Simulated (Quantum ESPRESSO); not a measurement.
# 2H-WTe2, 1 layer, rectangular cell, stepped through strain along the first axis, part 3 of 7

Wanted: a table for 2H-WTe2, 1 layer, rectangular cell against strain along the first axis, and what can be fitted to it.

Quantum ESPRESSO 7.5; plane-wave DFT, PBE, GBRV ultrasoft pseudopotentials.

So far. Step 2 (Variable-cell relaxation of the reference):  The last row is no step: it is a fresh SCF in the final cell with a new plane-wave basis, -1 meV from the row before. Step 3 (Relaxation with pw.x, -4 %): The relaxation lowers the energy by 5 meV an atom.

## Step 4: Self-consistent run, -4 %

The self-consistent run of this member.

The input, m0.scf.in:

```
&control
  prefix = 'm0.scf'
  outdir = './out'
  pseudo_dir = './pseudo'
  calculation = 'scf'
  tprnfor = .true.
/
&system
  ibrav = 0
  nat = 6
  ntyp = 2
  ecutwfc = 40
  ecutrho = 200
  occupations = 'smearing'
  smearing = 'fd'
  degauss = 0.002
  nbnd = 30
/
&electrons
  conv_thr = 1e-09
  mixing_beta = 0.4
  electron_maxstep = 120
  mixing_mode = 'plain'
/
ATOMIC_SPECIES
  Te  127.6000  te_pbe_v1.uspp.F.UPF
  W   183.8400  w_pbe_v1.2.uspp.F.UPF
CELL_PARAMETERS angstrom
  3.42451935552000 0.00000000000000 0.00000000000000
  0.00000000000000 6.17897495900000 0.00000000000000
  0.00000000000000 0.00000000000000 18.98363184400000
ATOMIC_POSITIONS crystal
  Te  0.999999999900 0.332210813900 0.402637918100
  Te  0.500000000000 0.832210806100 0.402637948700
  W   0.000000000000 0.002245173000 0.500000000000
  W   0.500000000000 0.502244920100 0.500000000000
  Te  0.999999999900 0.332210813900 0.597362081900
  Te  0.500000000000 0.832210806100 0.597362051300
K_POINTS automatic
  8 6 1 0 0 0
```

The run is started by

```
> OMP_NUM_THREADS=1 mpirun -n 4 pw.x -nk 2 -in m0.scf.in > m0.scf.out
```

The log of the run:

```text
[banner, memory and clock lines left out]
Program PWSCF v.7.5 starts
[citation notice left out]

[...]
Message from routine setup:
[...]
bravais-lattice index     =            0
     lattice parameter (alat)  =       6.4714  a.u.
     unit-cell volume          =    2710.7656 (a.u.)^3
     number of atoms/cell      =            6
     number of atomic types    =            2
     number of electrons       =        52.00
     number of Kohn-Sham states=           30
     kinetic-energy cutoff     =      40.0000  Ry
     charge density cutoff     =     200.0000  Ry
     scf convergence threshold =      1.0E-09
     mixing beta               =       0.4000
     number of iterations used =            8  plain     mixing
     Exchange-correlation= SLA  PW   PBE  PBE
                           (   1   4   3   4   0   0   0)

[...]
PseudoPot. # 1 for Te read from file:
     ./pseudo/te_pbe_v1.uspp.F.UPF
     Pseudo is Ultrasoft + core correction, Zval =  6.0
     Generated by new atomic code, or converted to UPF format
     Using radial grid of  891 points,  5 beta functions with:
                l(1) =   0
                l(2) =   0
                l(3) =   1
                l(4) =   1
                l(5) =   2
     Q(r) pseudized with  6 coefficients,  rinner =    1.800   1.800   1.800
                                                       1.800   1.800

     PseudoPot. # 2 for W  read from file:
     ./pseudo/w_pbe_v1.2.uspp.F.UPF
     Pseudo is Ultrasoft + core correction, Zval = 14.0
     Generated by new atomic code, or converted to UPF format
     Using radial grid of  923 points,  8 beta functions with:
                l(1) =   0
                l(2) =   0
                l(3) =   0
                l(4) =   1
                l(5) =   1
                l(6) =   2
                l(7) =   2
                l(8) =   3
     Q(r) pseudized with  6 coefficients,  rinner =    1.350   1.350   1.350
                                                       1.350   1.350   1.350
                                                       1.350

     atomic species   valence    mass     pseudopotential
     Te                6.00   127.60000     Te( 1.00)
     W                14.00   183.84000     W ( 1.00)

      4 Sym. Ops. (no inversion) found

[...]
number of k points=    20  Fermi-Dirac smearing, width (Ry)=  0.0020
[...]
Dense  grid:   129501 G-vectors     FFT dimensions: (  30,  54, 162)

     Smooth grid:    92457 G-vectors     FFT dimensions: (  27,  48, 150)

     Initial potential from superposition of free atoms

     starting charge      51.7985, renormalised to      52.0000

     negative rho (up, down):  1.344E-01 0.000E+00
     Starting wfcs are   42 randomized atomic wfcs

     per-process dynamical memory:    85.1 Mb

     Self-consistent Calculation

     iteration #  1     ecut=    40.00 Ry     beta= 0.40
     Davidson diagonalization with overlap
     ethr =  1.00E-02,  avg # of iterations =  2.0

     Threshold (ethr) on eigenvalues was too large:
     Diagonalizing with lowered threshold

     Davidson diagonalization with overlap
     ethr =  6.40E-04,  avg # of iterations =  1.4

     negative rho (up, down):  1.372E-01 0.000E+00

     total energy              =    -424.15224879 Ry
     estimated scf accuracy    <       0.35993094 Ry

     iteration #  2     ecut=    40.00 Ry     beta= 0.40
[...]
negative rho (up, down):  1.372E-01 0.000E+00

[...]
total energy              =    -424.18669080 Ry
     estimated scf accuracy    <       0.79070842 Ry

     iteration #  3     ecut=    40.00 Ry     beta= 0.40
[...]
negative rho (up, down):  1.401E-01 0.000E+00

[...]
total energy              =    -424.26141358 Ry
     estimated scf accuracy    <       0.02269930 Ry

     iteration #  4     ecut=    40.00 Ry     beta= 0.40
[...]
negative rho (up, down):  1.401E-01 0.000E+00

[...]
total energy              =    -424.27919944 Ry
     estimated scf accuracy    <       0.11420299 Ry

     iteration #  5     ecut=    40.00 Ry     beta= 0.40
[...]
negative rho (up, down):  1.403E-01 0.000E+00

[...]
total energy              =    -424.26738910 Ry
     estimated scf accuracy    <       0.05162904 Ry

     iteration #  6     ecut=    40.00 Ry     beta= 0.40
[...]
negative rho (up, down):  1.404E-01 0.000E+00

[...]
total energy              =    -424.27531161 Ry
     estimated scf accuracy    <       0.00060243 Ry

[...]
iteration # 14     ecut=    40.00 Ry     beta= 0.40
[...]
negative rho (up, down):  1.407E-01 0.000E+00

[...]
total energy              =    -424.27538942 Ry
     estimated scf accuracy    <       0.00000082 Ry

     iteration # 15     ecut=    40.00 Ry     beta= 0.40
[...]
negative rho (up, down):  1.407E-01 0.000E+00

[...]
total energy              =    -424.27538945 Ry
     estimated scf accuracy    <       0.00000005 Ry

     iteration # 16     ecut=    40.00 Ry     beta= 0.40
[...]
negative rho (up, down):  1.407E-01 0.000E+00

[...]
total energy              =    -424.27538945 Ry
     estimated scf accuracy    <       0.00000016 Ry

     iteration # 17     ecut=    40.00 Ry     beta= 0.40
[...]
negative rho (up, down):  1.407E-01 0.000E+00

[...]
End of self-consistent calculation

          k = 0.0000 0.0000 0.0000 ( 11651 PWs)   bands (ev):

   -72.9574 -72.9539 -37.2331 -37.1919 -37.1718 -37.1280 -37.0848 -37.0624
   -12.1579 -11.0689 -10.0206  -9.7553  -5.1152  -4.7488  -3.9366  -2.6782
    -1.2376  -1.0939  -1.0438  -0.8378  -0.4321  -0.1188   0.1105   0.3222
     0.4286   1.0015   2.9637   3.0730   3.8536   4.0825

          k = 0.0000 0.0924 0.0000 ( 11633 PWs)   bands (ev):

   -72.9572 -72.9542 -37.2259 -37.1904 -37.1732 -37.1350 -37.0834 -37.0640
   -12.0574 -11.0026 -10.2463  -9.8778  -4.7694  -4.6312  -3.6887  -2.7906
    -1.3580  -1.0983  -1.0548  -0.9694  -0.3464  -0.2287   0.0530   0.2901
     0.3175   0.9013   2.8314   3.0119   3.5743   3.7549

[...]
the Fermi energy is     1.5892 ev

!    total energy              =    -424.27538947 Ry
     estimated scf accuracy    <          7.5E-11 Ry
     smearing contrib. (-TS)   =      -0.00000000 Ry
     internal energy E=F+TS    =    -424.27538947 Ry

     The total energy is F=E-TS. E is the sum of the following terms:
     one-electron contribution =   -1590.05767737 Ry
     hartree contribution      =     796.94373032 Ry
     xc contribution           =    -140.38443468 Ry
     ewald contribution        =     509.22299225 Ry

     convergence has been achieved in  17 iterations

     negative rho (up, down):  1.407E-01 0.000E+00

     Forces acting on atoms (cartesian axes, Ry/au):

     atom    1 type  1   force =     0.00000000    0.00006069   -0.00007272
     atom    2 type  1   force =     0.00000000    0.00006143   -0.00007269
     atom    3 type  2   force =     0.00000000   -0.00012112    0.00000000
     atom    4 type  2   force =     0.00000000   -0.00012312    0.00000000
     atom    5 type  1   force =     0.00000000    0.00006069    0.00007272
     atom    6 type  1   force =     0.00000000    0.00006143    0.00007269

     Total force =     0.000257     Total SCF correction =     0.000014

[...]
```

It took 47 s on 4 MPI ranks of Intel Xeon 6975P-C (Granite Rapids), shared host; peak memory 0.96 GiB; 3.1 min of CPU time.

Read from the output:

```
free energy                          : -5772.5607 eV
Fermi energy                         : 1.589 eV
valence top, on the run's zero       : 1.001 eV
conduction bottom, on the run's zero : 2.167 eV
gap by band count                    : 1.166 eV
```

## Step 5: Electrostatic potential, -4 %

plot_num = 11 writes the bare and Hartree potential, from which vacuum levels or, in a crystal, the mean potential are read.

The input, m0.pot.in:

```
&inputpp
  prefix = 'm0.scf'
  outdir = './out'
  filplot = 'm0.pot.dat'
  plot_num = 11
/
```

The run is started by

```
> OMP_NUM_THREADS=1 mpirun -n 4 pp.x -in m0.pot.in > m0.pot.out
```

The log of the run:

```text
[banner, memory and clock lines left out]
Program POST-PROC v.7.5 starts

          URL

     ./out/m0.scf.save/

     IMPORTANT: XC functional enforced from input :
     Exchange-correlation= PBE
                           (   1   4   3   4   0   0   0)
     Any further DFT definition will be discarded
     Please, verify this is what you really want

     negative rho (up, down):  1.407E-01 0.000E+00

     Calling punch_plot, plot_num =  11
     Writing data to file  m0.pot.dat
     Message from routine chdens:
     namelist plot not found or invalid, exiting
```

It took 1.4 s on 4 MPI ranks; peak memory 0.24 GiB.

Read from the output:

- slope of the potential above: 1.86e-4 eV/Å
- upper vacuum line continued to the top atoms, over the valence top: 4.609 eV
- slope of the potential below: -1.57e-4 eV/Å
- lower vacuum line continued to the bottom atoms, over the valence top: 4.609 eV
- vacuum level at the upper face over the valence top of the mesh: 4.610 eV
- vacuum level at the lower face over the valence top of the mesh: 4.610 eV

Electrostatic potential energy of an electron; zero at the highest filled level of the SCF mesh. Potential energy, planar mean against z:

z (Å), potential energy, planar mean (eV) and a bar from the least value:
```
        0        4.6 ###############
        1        4.6 ###############
        2        4.6 ###############
        3        4.6 ###############
        4        4.6 ###############
        5        4.6 ###############
        6        3.9 ##############
        7        5.4 ################
        8       15.1 #############################
        9       -7.0 
       10       -6.8 
       11       15.7 ##############################
       12        4.9 ################
       13        4.0 ##############
       14        4.6 ###############
       15        4.6 ###############
       16        4.6 ###############
       17        4.6 ###############
       18        4.6 ###############
```

(Continued in part 4 of 7.)

[Logs are printed without paths, hosts, clocks, repeated set-up lines and the standing remarks that a program may print on its own settings, such as how far it seeks lower states.]

[Hosts, paths, dates, database ids (printed as entryN), source tags and the programs' standing remarks are cut or masked in the printed files.]

[Maps of the electrostatic potential energy from the unnamed code leave out the sawtooth potential of an applied field or a dipole correction, so their vacuum need not be flat; planar profiles and work functions include it.]
